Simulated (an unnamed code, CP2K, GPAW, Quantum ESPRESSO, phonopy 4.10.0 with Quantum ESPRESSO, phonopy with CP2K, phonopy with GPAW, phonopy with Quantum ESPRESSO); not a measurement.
# RbSnH3 (Pm-3m): frozen phonons in the unit cell

Aim: the zone-centre modes of RbSnH3 (Pm-3m) from the forces on displaced atoms, in more than one program.

Main program and level: Quantum ESPRESSO 7.5; DFT PBE, scalar-relativistic, plane waves, JTH PAW pseudopotentials (first level).

The structure was built from a prototype and need not be the compound's stable phase.

### 1. The structure

Symmetry: Pm-3m, No. 221, cubic system. Conventional cell: a = 4.802 Å, b = 4.802 Å, c = 4.802 Å, α = 90.00°, β = 90.00°, γ = 90.00°. Nearest to Rb lie 12 H at 3.40 Å. Sn has 6 H at 2.40 Å nearest. Nearest to H lie 2 Sn at 2.40 Å. Farther neighbours are not listed.

### 2. A probe with smearing

A cheap run with smearing and empty bands tells whether the crystal has a gap, which sets the smearing width and the k meshes later on.

This step: DFT PBE, scalar-relativistic, plane waves, PAW; PAW set soft_1 (unnamed code).

Contents of input.yaml:

```yaml
crystal:
  lattice:
    - [4.802, 0.0, 0.0]
    - [0.0, 4.802, 0.0]
    - [0.0, 0.0, 4.802]
  atoms:
    - { symbol: Rb, position: [0.0, 0.0, 0.0] }
    - { symbol: Sn, position: [0.5, 0.5, 0.5] }
    - { symbol: H, position: [0.5, 0.5, 0.0] }
    - { symbol: H, position: [0.5, 0.0, 0.5] }
    - { symbol: H, position: [0.0, 0.5, 0.5] }
kpoints:
  mp_grid: { grid: [4, 4, 4] }
hamiltonian:
  xc: pbe
  pseudopotentials: { kind: paw, paw: { folder: soft_1 } }
scf:
  occupations: { method: gaussian, width: 0.1 }
output:
  forces: true
  stress: true
  eigenvalues: true
```

Run with:

```sh
$ dft run input.yaml --threads 4 --pin off --max-ram 9216MiB --backend cpu --events-out ev --progress --plain --runs-dir out
```

Numbers of over 12 decimals in the logs are rounded to 6 here.

What it wrote:

```text
Engine: dft, aarch64-unknown-linux-gnu
Pseudopotentials: kind: paw
Pseudopotential: Rb, paw, valence charge 9, recommended cutoff 420 eV (normal), soft_1/Rb.paw
Pseudopotential: Sn, paw, valence charge 14, recommended cutoff 420 eV (normal), soft_1/Sn.paw
Pseudopotential: H, paw, valence charge 1, recommended cutoff 420 eV (normal), soft_1/H.paw
Functional definition: PBE
  parameter kappa = 0.804
  parameter beta = 0.066725
  exchange = pbe_x(kappa = kappa, mu = beta*pi^2/3)
  correlation = pbe_c(beta = beta)
Crystal: 5 atoms, lattice volume = 110.730 Å³
Basis set: ecut = 420 eV, 2109 PW (Γ), exchange–correlation on 72×72×72 points (8 copies of the dense FFT grid, shifted against one another)
Bands: 18, of which v1, the nominal top of the filled ones, is band 13 counted from 1 (12 counted from 0)
Symmetry: 48 space group operations
Space group: Pm-3m (ITA 221), of the structure as read, at distance tolerance 4.8e-5 Å
[...]
--- Forces (eV/Å), atoms counted from 1 ---
  atom   1  Rb     0.00000000     0.00000000    -0.00000000
  atom   2  Sn     0.00000000    -0.00000000     0.00000000
  atom   3  H      0.00000000    -0.00000000     0.00000000
  atom   4  H     -0.00000000    -0.00000000    -0.00000000
  atom   5  H      0.00000000     0.00000000    -0.00000000
  max |Σ_I F_I| component: 1.68e-29 eV/Å
--- Stress (GPa, compression-positive) ---
       -3.158752      -0.000000       0.000000
        0.000000      -3.158752       0.000000
       -0.000000       0.000000      -3.158752
  P = ⅓ Tr σ = -3.1588 GPa (-31.588 kbar)
--- Band table (eV; the first three rows and the last of 10) ---
  k-point 0: bands = [... 9 lower, -4.2589, 1.9772, 1.9772, 4.4226, 4.4226, 4.4226, 4.6517, 9.1387, ... 1 higher]
  k-point 1: bands = [... 9 lower, -3.9788, 0.6871, 2.0699, 3.9595, 4.4526, 4.4526, 7.2688, 8.2710, ... 1 higher]
  k-point 2: bands = [... 9 lower, -3.6155, -0.3322, 2.1710, 4.2594, 4.4796, 4.4796, 7.5234, 7.6540, ... 1 higher]
  k-point 9: bands = [... 9 lower, -2.4391, -0.0044, -0.0044, -0.0044, 7.3911, 7.3911, 7.3911, 9.8578, ... 1 higher]
[key lines of the parts left out:]
SCF converged after 8 iterations
Free energy (F): -9338.217088 eV
Fermi energy:    4.344623 eV
```

Elapsed: 0.59 s, on 4 threads of Arm Neoverse V2, shared host; peak memory 0.34 GiB; 1.9 s of CPU time.

Numbers from this step:

* pressure: -3.159 GPa
* volume per atom: 22.15 Å³
* gap on the k-mesh: 0 eV

No gap opens on this mesh, so smearing is kept; the start stands at -3.2 GPa.

### 3. Relaxing the cell, Quantum ESPRESSO PBE

A level has its own equilibrium cell, which is sought here; levels that aren't relaxed below take the first one's cell. Plane waves with JTH PAW potentials: the basis doesn't move with the atoms and converges with the cutoff.

This step: DFT PBE, scalar-relativistic, plane waves, JTH PAW pseudopotentials (Quantum ESPRESSO 7.5).

Contents of relax.py:

```python
import os
import numpy as np
from ase.io import read, write
from ase.calculators.espresso import Espresso, EspressoProfile
from ase.constraints import FixSymmetry
from ase.optimize import BFGS
from ase.filters import FrechetCellFilter

def calculator(label):
    return Espresso(profile=EspressoProfile(command='mpirun -n 4 pw.x -nk 4', pseudo_dir=os.path.abspath('pseudo')), directory=label,
                    pseudopotentials={'Rb': 'Rb.upf', 'Sn': 'Sn.upf', 'H': 'H.upf'}, kpts=(8, 8, 8),
                    input_data=dict(ecutwfc=54.0, ecutrho=270.0, occupations='smearing', smearing='fd', degauss=0.00735, conv_thr=1e-10,
                                    mixing_beta=0.7, electron_maxstep=200, tprnfor=True, tstress=True, disk_io='none'))

atoms = read('POSCAR')
atoms.set_constraint(FixSymmetry(atoms, symprec=1e-3))
atoms.calc = calculator('relax')
opt = BFGS(FrechetCellFilter(atoms), trajectory='relax.traj')
if not opt.run(fmax=0.002, steps=80):
    raise RuntimeError('relaxation not converged')
print('cell', atoms.cell.cellpar().round(4), 'volume per atom', round(atoms.get_volume() / len(atoms), 4))
```

Contents of POSCAR:

```
Rb Sn H 
 1.0000000000000000
     4.8019999999999996    0.0000000000000000    0.0000000000000000
     0.0000000000000000    4.8019999999999996    0.0000000000000000
     0.0000000000000000    0.0000000000000000    4.8019999999999996
 Rb  Sn  H  
   1   1   3
Direct
  0.0000000000000000  0.0000000000000000  0.0000000000000000
  0.5000000000000000  0.5000000000000000  0.5000000000000000
  0.5000000000000000  0.5000000000000000  0.0000000000000000
  0.5000000000000000  0.0000000000000000  0.5000000000000000
  0.0000000000000000  0.5000000000000000  0.5000000000000000
```

Run with:

```sh
$ python relax.py
```

What it wrote:

```text
[clock times left out]
Step          Energy          fmax
BFGS:    0    -9325.559863        0.552260
BFGS:    1    -9325.572442        0.544026
BFGS:    2    -9325.819430        0.304417
BFGS:    3    -9325.900389        0.013659
BFGS:    4    -9325.900965        0.002000
BFGS:    5    -9325.900954        0.000048
cell [ 4.4325  4.4325  4.4325 90.     90.     90.    ] volume per atom 17.4165
```

Step by step:

| step | energy less that of the first step (eV) | volume (Å³) |
| --- | --- | --- |
| 1 | 0.0000 | 110.73 |
| 2 | -0.0126 | 110.21 |
| 3 | -0.2596 | 97.75 |
| 4 | -0.3405 | 86.69 |
| 5 | -0.3411 | 87.14 |
| 6 | -0.3411 | 87.08 |

| conventional cell, symmetrised | before | after | change |
| --- | --- | --- | --- |
| a (Å) | 4.802 | 4.432 | -7.7 % |
| b (Å) | 4.802 | 4.432 | -7.7 % |
| c (Å) | 4.802 | 4.432 | -7.7 % |
| volume (Å³/atom) | 22.15 | 17.42 | -21.4 % |

Final coordinates:

```
Rb Sn H
1.0
     4.43245    0.00000    0.00000
     0.00000    4.43245    0.00000
     0.00000    0.00000    4.43245
Rb Sn H
1 1 3
Direct
  0.00000 0.00000 0.00000
  0.50000 0.50000 0.50000
  0.50000 0.50000 0.00000
  0.50000 0.00000 0.50000
  0.00000 0.50000 0.50000
```

Numbers from this step:

```
volume per atom : 17.42 Å³
```

The cutoff is raised for this step, since the stress converges more slowly than the forces and a low one would shrink the cell.

### 4. Displaced cells, Quantum ESPRESSO PBE (own cell)

At the zone centre all cells move alike, so single atoms of the unit cell are moved, by 0.02 Å along the few directions that symmetry leaves unlike.

Contents of forces.py:

```python
import os
import numpy as np
from ase.io import read, write
from ase.calculators.espresso import Espresso, EspressoProfile
from glob import glob

def calculator(label):
    return Espresso(profile=EspressoProfile(command='mpirun -n 4 pw.x -nk 4', pseudo_dir=os.path.abspath('pseudo')), directory=label,
                    pseudopotentials={'Rb': 'Rb.upf', 'Sn': 'Sn.upf', 'H': 'H.upf'}, kpts=(8, 8, 8),
                    input_data=dict(ecutwfc=40.0, ecutrho=200.0, occupations='smearing', smearing='fd', degauss=0.00735, conv_thr=1e-10,
                                    mixing_beta=0.7, electron_maxstep=200, tprnfor=True, tstress=False, disk_io='none'))

forces = []
for name in sorted(glob('POSCAR-*')):
    atoms = read(name, format='vasp')
    atoms.calc = calculator(name.replace('POSCAR', 'disp'))
    forces.append(atoms.get_forces())
    print(name, 'energy', round(atoms.get_potential_energy(), 6), 'eV  largest force', round(float(abs(forces[-1]).max()), 5), 'eV/A', flush=True)
np.save('forces.npy', np.array(forces))
```

Contents of POSCAR:

```
Rb Sn H 
 1.0000000000000000
     4.4324518000000017    0.0000000000000000    0.0000000000000000
     0.0000000000000000    4.4324518000000017    0.0000000000000000
     0.0000000000000000    0.0000000000000000    4.4324518000000017
 Rb  Sn  H  
   1   1   3
Direct
  0.0000000000000000  0.0000000000000000  0.0000000000000000
  0.5000000000000000  0.5000000000000000  0.5000000000000000
  0.5000000000000000  0.5000000000000000  0.0000000000000000
  0.5000000000000000  0.0000000000000000  0.5000000000000000
  0.0000000000000000  0.5000000000000000  0.5000000000000000
```

Contents of displace.py:

```python
import phonopy
from phonopy.interface.calculator import read_crystal_structure, write_supercells_with_displacements

cell, info = read_crystal_structure('POSCAR', interface_mode='vasp')
ph = phonopy.Phonopy(cell, supercell_matrix=[1, 1, 1], primitive_matrix='P')
ph.generate_displacements(distance=0.02)
write_supercells_with_displacements('vasp', ph.supercell, ph.supercells_with_displacements)
ph.save('phonopy_disp.yaml')
print(len(ph.supercells_with_displacements), 'displaced supercells of', len(ph.supercell), 'atoms')
```

Run with:

```sh
$ python displace.py
$ python forces.py
```

What it wrote:

```text
POSCAR-001 energy -9325.873106 eV  largest force 0.02647 eV/A
POSCAR-002 energy -9325.873174 eV  largest force 0.06791 eV/A
POSCAR-003 energy -9325.873653 eV  largest force 0.06507 eV/A
```

The largest force components lie between 0.026 and 0.068 eV/Å. The forces are taken at 40 Ry, well under the cutoff of the relaxation, so they carry a larger basis error.

### 5. From forces to phonons, Quantum ESPRESSO PBE (own cell)

Forces over shifts give the constants, symmetry fills in the rest, and the drift of the forces is removed so that the acoustic modes vanish at Γ.

Contents of phonons.py:

```python
import numpy as np
import phonopy

ph = phonopy.load('phonopy_disp.yaml', produce_fc=False, is_nac=False)
f = np.load('forces.npy')
ph.forces = f - f.mean(axis=1, keepdims=True)
ph.produce_force_constants()
ph.symmetrize_force_constants()
ph.run_qpoints([[0, 0, 0]])
print('THz', np.round(ph.qpoints.frequencies[0], 3))
ph.set_irreps([0, 0, 0], degeneracy_tolerance=0.05)
ph.show_irreps()
```

Run with:

```sh
$ python phonons.py
```

What it wrote:

```text
THz [-33.595 -33.595 -33.595   0.      0.      0.      2.282   2.282   2.282
  16.314  16.314  16.314  17.245  17.245  17.245]

-------------------------------
  Irreducible representations
-------------------------------
q-point: [0. 0. 0.]
Point group: m-3m
Point group at q-point: m-3m

Original rotation matrices:

     1         2         3         4         5         6
 --------  --------  --------  --------  --------  --------
  1  0  0  -1  0  0   0 -1  0   0  1  0  -1  0  0   1  0  0
  0  1  0   0 -1  0   1  0  0  -1  0  0   0 -1  0   0  1  0
  0  0  1   0  0 -1   0  0  1   0  0 -1   0  0  1   0  0 -1

     7         8         9        10        11        12
 --------  --------  --------  --------  --------  --------
  0  1  0   0 -1  0   1  0  0  -1  0  0   0 -1  0   0  1  0
 -1  0  0   1  0  0   0 -1  0   0  1  0  -1  0  0   1  0  0
  0  0  1   0  0 -1   0  0 -1   0  0  1   0  0 -1   0  0  1

    13        14        15        16        17        18
 --------  --------  --------  --------  --------  --------
 -1  0  0   1  0  0   0  1  0   0 -1  0   0  0  1   0  0 -1
  0  1  0   0 -1  0   1  0  0  -1  0  0   1  0  0  -1  0  0
  0  0 -1   0  0  1   0  0 -1   0  0  1   0  1  0   0 -1  0

    19        20        21        22        23        24
 --------  --------  --------  --------  --------  --------
  0  0  1   0  0 -1   0  0  1   0  0 -1   0  0  1   0  0 -1
  0 -1  0   0  1  0  -1  0  0   1  0  0   0  1  0   0 -1  0
  1  0  0  -1  0  0   0 -1  0   0  1  0  -1  0  0   1  0  0

    25        26        27        28        29        30
 --------  --------  --------  --------  --------  --------
  0  0 -1   0  0  1   0  0 -1   0  0  1   0  0 -1   0  0  1
  1  0  0  -1  0  0   0 -1  0   0  1  0  -1  0  0   1  0  0
  0 -1  0   0  1  0  -1  0  0   1  0  0   0  1  0   0 -1  0

    31        32        33        34        35        36
 --------  --------  --------  --------  --------  --------
  0  0 -1   0  0  1   0  1  0   0 -1  0   1  0  0  -1  0  0
[...]
37        38        39        40        41        42
 --------  --------  --------  --------  --------  --------
[...]
43        44        45        46        47        48
 --------  --------  --------  --------  --------  --------
[...]
Transformation matrix:

 1.000  0.000  0.000
 0.000  1.000  0.000
 0.000  0.000  1.000

Rotation matrices after transformation matrix:

     E         i        C4        S4       C4^2       sgh
 --------  --------  --------  --------  --------  --------
[...]
C4        S4       C4^2       sgh       C2        sgd
 --------  --------  --------  --------  --------  --------
[...]
C4^2       sgh       C2        sgd       C3        S6
 --------  --------  --------  --------  --------  --------
[...]
C2        sgd       C3        S6        C4        S4
 --------  --------  --------  --------  --------  --------
[...]
C3        S6        C2        sgd       C3        S6
 --------  --------  --------  --------  --------  --------
[...]
C4        S4        C3        S6        C4        S4
 --------  --------  --------  --------  --------  --------
[...]
0  1  0   0 -1  0   0  0  1   0  0 -1   0  0  1   0  0 -1
  1  0  0  -1  0  0   1  0  0  -1  0  0   0 -1  0   0  1  0

    C3        S6        C2        sgd       C3        S6
 --------  --------  --------  --------  --------  --------
  0 -1  0   0  1  0  -1  0  0   1  0  0   0 -1  0   0  1  0
  0  0  1   0  0 -1   0  0  1   0  0 -1   0  0 -1   0  0  1
 -1  0  0   1  0  0   0  1  0   0 -1  0   1  0  0  -1  0  0

    C2        sgd       C3        S6        C4        S4
 --------  --------  --------  --------  --------  --------
 -1  0  0   1  0  0   0  1  0   0 -1  0   1  0  0  -1  0  0
  0  0 -1   0  0  1   0  0 -1   0  0  1   0  0 -1   0  0  1
  0 -1  0   0  1  0  -1  0  0   1  0  0   0  1  0   0 -1  0

Character table:

  1 ( -33.595): T1u
    ( 3,   0.0) ( 3, 180.0) ( 1,   0.0) ( 1, 180.0) ( 1, 180.0) ( 1,   0.0)
    ( 1,   0.0) ( 1, 180.0) ( 1, 180.0) ( 1,   0.0) ( 1, 180.0) ( 1,   0.0)
    ( 1, 180.0) ( 1,   0.0) ( 1, 180.0) ( 1,   0.0) ( 0,   0.0) ( 0,   0.0)
    ( 1, 180.0) ( 1,   0.0) ( 0,   0.0) ( 0,   0.0) ( 1,   0.0) ( 1, 180.0)
    ( 0,   0.0) ( 0,   0.0) ( 1, 180.0) ( 1,   0.0) ( 0,   0.0) ( 0,   0.0)
    ( 1,   0.0) ( 1, 180.0) ( 0,   0.0) ( 0,   0.0) ( 1,   0.0) ( 1, 180.0)
    ( 0,   0.0) ( 0,   0.0) ( 1, 180.0) ( 1,   0.0) ( 0,   0.0) ( 0,   0.0)
    ( 1, 180.0) ( 1,   0.0) ( 0,   0.0) ( 0,   0.0) ( 1,   0.0) ( 1, 180.0)

  4 (  -0.000): T1u
    ( 3,   0.0) ( 3, 180.0) ( 1,   0.0) ( 1, 180.0) ( 1, 180.0) ( 1,   0.0)
    ( 1,   0.0) ( 1, 180.0) ( 1, 180.0) ( 1,   0.0) ( 1, 180.0) ( 1,   0.0)
    ( 1, 180.0) ( 1,   0.0) ( 1, 180.0) ( 1,   0.0) ( 0,   0.0) ( 0,   0.0)
    ( 1, 180.0) ( 1,   0.0) ( 0,   0.0) ( 0,   0.0) ( 1,   0.0) ( 1, 180.0)
    ( 0,   0.0) ( 0,   0.0) ( 1, 180.0) ( 1,   0.0) ( 0,   0.0) ( 0,   0.0)
    ( 1,   0.0) ( 1, 180.0) ( 0,   0.0) ( 0,   0.0) ( 1,   0.0) ( 1, 180.0)
    ( 0,   0.0) ( 0,   0.0) ( 1, 180.0) ( 1,   0.0) ( 0,   0.0) ( 0,   0.0)
    ( 1, 180.0) ( 1,   0.0) ( 0,   0.0) ( 0,   0.0) ( 1,   0.0) ( 1, 180.0)

  7 (   2.282): T1u
[...]
10 (  16.314): T2u
[...]
13 (  17.245): T1u
    ( 3,   0.0) ( 3, 180.0) ( 1,   0.0) ( 1, 180.0) ( 1, 180.0) ( 1,   0.0)
    ( 1,   0.0) ( 1, 180.0) ( 1, 180.0) ( 1,   0.0) ( 1, 180.0) ( 1,   0.0)
    ( 1, 180.0) ( 1,   0.0) ( 1, 180.0) ( 1,   0.0) ( 0,   0.0) ( 0,   0.0)
    ( 1, 180.0) ( 1,   0.0) ( 0,   0.0) ( 0,   0.0) ( 1,   0.0) ( 1, 180.0)
    ( 0,   0.0) ( 0,   0.0) ( 1, 180.0) ( 1,   0.0) ( 0,   0.0) ( 0,   0.0)
    ( 1,   0.0) ( 1, 180.0) ( 0,   0.0) ( 0,   0.0) ( 1,   0.0) ( 1, 180.0)
    ( 0,   0.0) ( 0,   0.0) ( 1, 180.0) ( 1,   0.0) ( 0,   0.0) ( 0,   0.0)
    ( 1, 180.0) ( 1,   0.0) ( 0,   0.0) ( 0,   0.0) ( 1,   0.0) ( 1, 180.0)
```

Worked out from the results:

| Item | Value |
| --- | --- |
| highest optical zone-centre mode (no LO-TO term) | 575.2 cm⁻¹ |
| lowest optical zone-centre mode | -1121 cm⁻¹ |

No LO-TO term; unit eigenvectors of the mass-weighted matrix. Modes at Γ, with each element's share of the kinetic energy (negative means imaginary):

| mode | frequency (cm⁻¹) | symmetry | Rb % | Sn % | H % |
| --- | --- | --- | --- | --- | --- |
| 1 | -1120.6 | T1u | 0 | 0 | 99 |
| 2 | -1120.6 | T1u | 0 | 0 | 99 |
| 3 | -1120.6 | T1u | 0 | 0 | 99 |
| 4 | 0.0 | T1u | 41 | 57 | 1 |
| 5 | 0.0 | T1u | 41 | 57 | 1 |
| 6 | 0.0 | T1u | 41 | 57 | 1 |
| 7 | 76.1 | T1u | 59 | 41 | 1 |
| 8 | 76.1 | T1u | 59 | 41 | 1 |
| 9 | 76.1 | T1u | 59 | 41 | 1 |
| 10 | 544.2 | T2u | 0 | 0 | 100 |
| 11 | 544.2 | T2u | 0 | 0 | 100 |
| 12 | 544.2 | T2u | 0 | 0 | 100 |
| 13 | 575.2 | T1u | 0 | 2 | 98 |
| 14 | 575.2 | T1u | 0 | 2 | 98 |
| 15 | 575.2 | T1u | 0 | 2 | 98 |

Displacements in mode 1 (-1120.6 cm⁻¹), the largest set to 1:
```
Rb1  0.00  0.00  0.00
Sn2  0.00  0.00 -0.01
H3   0.00  0.00  1.00
H4   0.00 -0.04 -0.06
H5   0.00  0.00 -0.06
```

Displacements in mode 13 (575.2 cm⁻¹), the largest set to 1:
```
Rb1  0.00  0.00  0.00
Sn2  0.00  0.00 -0.02
H3   0.00 -0.03  0.10
H4   0.00  0.00  1.00
H5   0.00 -0.03  1.00
```

The lowest optical mode at Γ is imaginary, 1121i cm⁻¹.

### 6. The level's own cell, GPAW PBE

A level has its own equilibrium cell, which is sought here; levels that aren't relaxed below take the first one's cell. Plane waves don't move with the atoms and converge with the cutoff; the PAW setups add fixed atomic parts.

This step: DFT PBE, scalar-relativistic, plane waves, GPAW PAW setups (GPAW 26.7.0).

Contents of relax.py:

```python
import os
import numpy as np
from ase.io import read, write
from gpaw import GPAW, PW, FermiDirac
from ase.constraints import FixSymmetry
from ase.optimize import BFGS
from ase.filters import FrechetCellFilter

def calculator(label):
    return GPAW(mode=PW(850), xc='PBE', kpts={'size': (8, 8, 8), 'gamma': True}, occupations=FermiDirac(0.1),
                convergence={'forces': 1e-4, 'density': 1e-7}, maxiter=200, txt=label + '.txt')

atoms = read('POSCAR')
atoms.set_constraint(FixSymmetry(atoms, symprec=1e-3))
atoms.calc = calculator('relax')
opt = BFGS(FrechetCellFilter(atoms), trajectory='relax.traj')
if not opt.run(fmax=0.002, steps=80):
    raise RuntimeError('relaxation not converged')
print('cell', atoms.cell.cellpar().round(4), 'volume per atom', round(atoms.get_volume() / len(atoms), 4))
```

POSCAR is that of step 4.

Run with:

```sh
$ mpirun -n 4 gpaw python relax.py
```

What it wrote:

```text
[clock times left out]
Step          Energy          fmax
BFGS:    0      -14.656554        0.003646
BFGS:    1      -14.656554        0.003551
BFGS:    2      -14.656560        0.000085
cell [ 4.4307  4.4307  4.4307 90.     90.     90.    ] volume per atom 17.3958
cell [ 4.4307  4.4307  4.4307 90.     90.     90.    ] volume per atom 17.3958
cell [ 4.4307  4.4307  4.4307 90.     90.     90.    ] volume per atom 17.3958
cell [ 4.4307  4.4307  4.4307 90.     90.     90.    ] volume per atom 17.3958
```

Little changed from the start: no atom moved by 0.005 Å and no cell edge by 0.1 %.

Numbers from this step:

```yaml
volume_per_atom: 17.40 Å³
```

Its volume is 0.1 % below that of the first level. The cutoff is raised for this step, since the stress converges more slowly than the forces and a low one would shrink the cell.

(Continued in part 2 of 3.)

[Host names and launcher messages were left out of these logs when they were recorded.]

[Logs are printed without paths, hosts, clocks, repeated set-up lines and the standing remarks that a program may print on its own settings, such as how far it seeks lower states.]

[Hosts, paths, dates, database ids (printed as entryN), source tags and the programs' standing remarks are cut or masked in the printed files.]
